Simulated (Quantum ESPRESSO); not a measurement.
## SiC, zinc blende: the electronic dielectric constant against change of volume

How does ε∞, from linear response (ph.x, fixed occupations, ions clamped), follow the change of volume?

Calculated with Quantum ESPRESSO 7.5, PBEsol, GBRV 1.5 ultrasoft potentials, cutoff 680 eV, Fermi–Dirac smearing 0.02 eV, k-mesh 11×11×11, no spin polarisation, no spin-orbit coupling.

Reference cell, relaxed at zero pressure with PBEsol (F-43m): a = 3.0808 Å, b = 3.0808 Å, c = 3.0808 Å, α = 60.00°, β = 60.00°, γ = 60.00°.

```
atom       x       y       z
  Si  0.0000  0.0000  0.0000
   C  0.7500  0.7500  0.7500
```

```
change of volume (%)  V (Å³/atom)     ε∞  gap (eV)
                  −6        9.718  6.916     1.186
                  −2       10.131  7.010     1.226
                   0       10.338  7.062     1.244
                   2       10.545  7.117     1.262
                   4       10.751  7.175     1.278
                   6       10.958  7.236     1.294
```

**Question.** Give the ε∞ and the long-wavelength refractive index at x = -4, a row left out above (x is the first column).

Least squares with ε = e0 + e1 x + e2 x² gives e0 = 7.0620, e1 = 0.026679 and e2 = 0.0003899. At x = -4 this is 6.961, so n = √ε = 2.638. The run itself gives 6.961, so the estimate misses by 0.000, a rounding's worth.

Along the table the mean ε∞ and the gap move the same way, so the smallest gap doesn't set the screening here. Semilocal functionals tend to give ε∞ too large, the k-mesh wasn't converged for it (a zone-centred mesh of this size overestimates it where the gap is small), and polar lattice vibrations add to the static constant, which isn't calculated here.

Wall times in the study that this comes from, which may hold more runs than are used here (Quantum ESPRESSO's pw.x, PBEsol, SiC, 2 atoms, k-mesh 11×11×11, cutoff 680.3 eV), all on 4 MPI ranks of Arm Neoverse V2, shared host:

| run | runs | wall time |
| --- | --- | --- |
| cell relaxation | 1 | 5.7 s |
| relaxation of atoms, bands at fixed density and linear response | 7 | 12 to 16 s each |

[Logs are printed without paths, hosts, clocks, repeated set-up lines and the standing remarks that a program may print on its own settings, such as how far it seeks lower states.]
